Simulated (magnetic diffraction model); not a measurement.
## Solving a magnetic structure from powder neutron data: HoAl2Rh10

Space group Immm (no. 71), a = 4.6520 Å, b = 8.6160 Å, c = 8.8390 Å.

| site | atom | x | y | z |
| --- | --- | --- | --- | --- |
| 2a | Ho | 0 | 0 | 0 |
| 4g | Rh | 1/2 | 0.8646 | 1/2 |
| 4j | Rh | 1/2 | 0 | 0.7616 |
| 4h | Rh | 0 | 0.2643 | 1/2 |
| 8k | Rh | 3/4 | 1/4 | 1/4 |
| 4i | Al | 0 | 0 | 0.3729 |

The compound is invented for this exercise: a known structure type with other elements, its cell scaled to their sizes and not relaxed.

Only Ho is taken to order (form factors of Ho3+); orders and moment sizes are assumed, and not adapted to the symmetry. Radiation: neutrons of λ = 1.8 Å, 5° to 60°; isotropic B of 0.38 Å² (Ho), 0.34 Å² (Rh) and 0.56 Å² (Al). Simulated constant-wavelength pattern: nuclear and magnetic terms add, the magnetic one as |2.695 fm × Σ f S⊥ exp(2πi Q·r) exp(−B s²)|², summed over all Q at one angle with the factor 1/(sin²θ cos θ). For collinear order S is the moment m, which repeats by lattice and centring translations R with the sign exp(−2πi k·R). Free-ion form factors, Sears's scattering lengths of 1992, no absorption; a label names one of the reflections at its angle. The strongest nuclear line in the range is 100, and lines under 0.2 are left out.

Above the ordering temperature:

```
2θ (°)    index     I
 16.78  (0 1 1)   2.2
 23.50  (0 0 2)   1.2
 24.12  (0 2 0)   7.6
 25.26  (1 0 1)   0.8
 25.40  (1 1 0)   4.5
 33.92  (0 2 2)   3.5
 34.88  (1 1 2)  17.1
 35.20  (1 2 1)  22.8
 37.67  (0 1 3)   0.9
 38.48  (0 3 1)   7.2
 42.39  (1 0 3)  12.8
 43.22  (1 3 0)  13.0
 45.53  (2 0 0)  16.4
 48.07  (0 0 4)  74.4
 48.85  (2 1 1)   0.6
 49.37  (1 2 3)  52.5
 49.40  (0 4 0)  49.6
 49.77  (1 3 2)  82.8
 51.86  (2 0 2)  68.8
 51.90  (0 3 3)  10.7
 52.17  (2 2 0)  49.9
 54.48  (0 2 4)  19.8
```
(The table stops after 22 lines; 4 more lie at higher angle.)

Below it (cell unchanged):

| 2θ (°) | I |
| --- | --- |
| 12.62 | 113.8 |
| 16.78 | 2.2 |
| 17.24 | 154.3 |
| 21.22 | 54.2 |
| 23.50 | 1.2 |
| 24.12 | 7.6 |
| 24.29 | 44.6 |
| 25.26 | 0.8 |
| 25.40 | 4.5 |
| 26.76 | 43.1 |
| 31.87 | 35.7 |
| 32.34 | 11.5 |
| 33.92 | 3.5 |
| 34.30 | 20.7 |
| 34.50 | 31.7 |
| 34.88 | 17.1 |
| 35.20 | 22.8 |
| 36.35 | 29.1 |
| 37.67 | 0.9 |
| 37.89 | 20.9 |
| 38.48 | 7.2 |
| 38.51 | 10.3 |
| 40.36 | 14.7 |
| 40.38 | 28.7 |
| 41.79 | 14.4 |
| 42.00 | 22.3 |
| 42.39 | 12.8 |
| 43.22 | 13.0 |
| 44.44 | 8.4 |
| 45.53 | 16.4 |
| 45.61 | 13.3 |
| 45.96 | 10.6 |
| 46.11 | 10.5 |
| 47.59 | 10.3 |
| 48.07 | 74.4 |
| 48.83 | 12.2 |
(The table stops after 36 lines; 27 more lie at higher angle.)

**Question.** Check that the new lines index with k = (1/2 1/2 0), then choose among these models:
A. collinear moments along [001], 9.8 μB on Ho
B. collinear moments along [111], 9.8 μB on Ho
C. collinear moments along [100], 9.8 μB on Ho

The new lines index as (1/2 1/2 0) at 12.62°, (1/2 -1/2 1) at 17.24°, (1/2 -3/2 0) at 21.22° and (1/2 3/2 1) at 24.29°, that is as H ± k with k = (1/2 1/2 0), one of 2 inequivalent arms of its star (k and −k counted as one), which a powder can't tell apart. Half indices mean that the moments reverse under translations with k·R a half-integer, and the magnetic cell has twice the primitive volume.

Magnetic intensity, observed (below minus above) and for each model:

| 2θ (°) | index | observed | A | B | C |
| --- | --- | --- | --- | --- | --- |
| 12.62 | (1/2 1/2 0) | 113.8 | 185.1 | 113.8 | 41.8 |
| 17.24 | (1/2 -1/2 1) | 154.3 | 104.8 | 154.3 | 113.5 |
| 24.29 | (1/2 3/2 1) | 44.6 | 72.0 | 44.6 | 74.2 |
| 26.76 | (1/2 1/2 2) | 43.1 | 17.2 | 43.1 | 62.9 |
| 31.87 | (1/2 -3/2 2) | 35.7 | 23.2 | 35.7 | 45.2 |
| 34.30 | (3/2 -1/2 0) | 20.7 | 21.9 | 20.7 | 0.7 |
| 36.35 | (3/2 1/2 1) | 29.1 | 34.2 | 29.1 | 5.2 |
| 37.89 | (1/2 -1/2 3) | 20.9 | 4.0 | 20.9 | 31.6 |

Model B matches.

The structure used: k = (1/2 1/2 0), collinear moments along [111], 9.8 μB on Ho.

[Logs are printed without paths, hosts, clocks, repeated set-up lines and the standing remarks that a program may print on its own settings, such as how far it seeks lower states.]
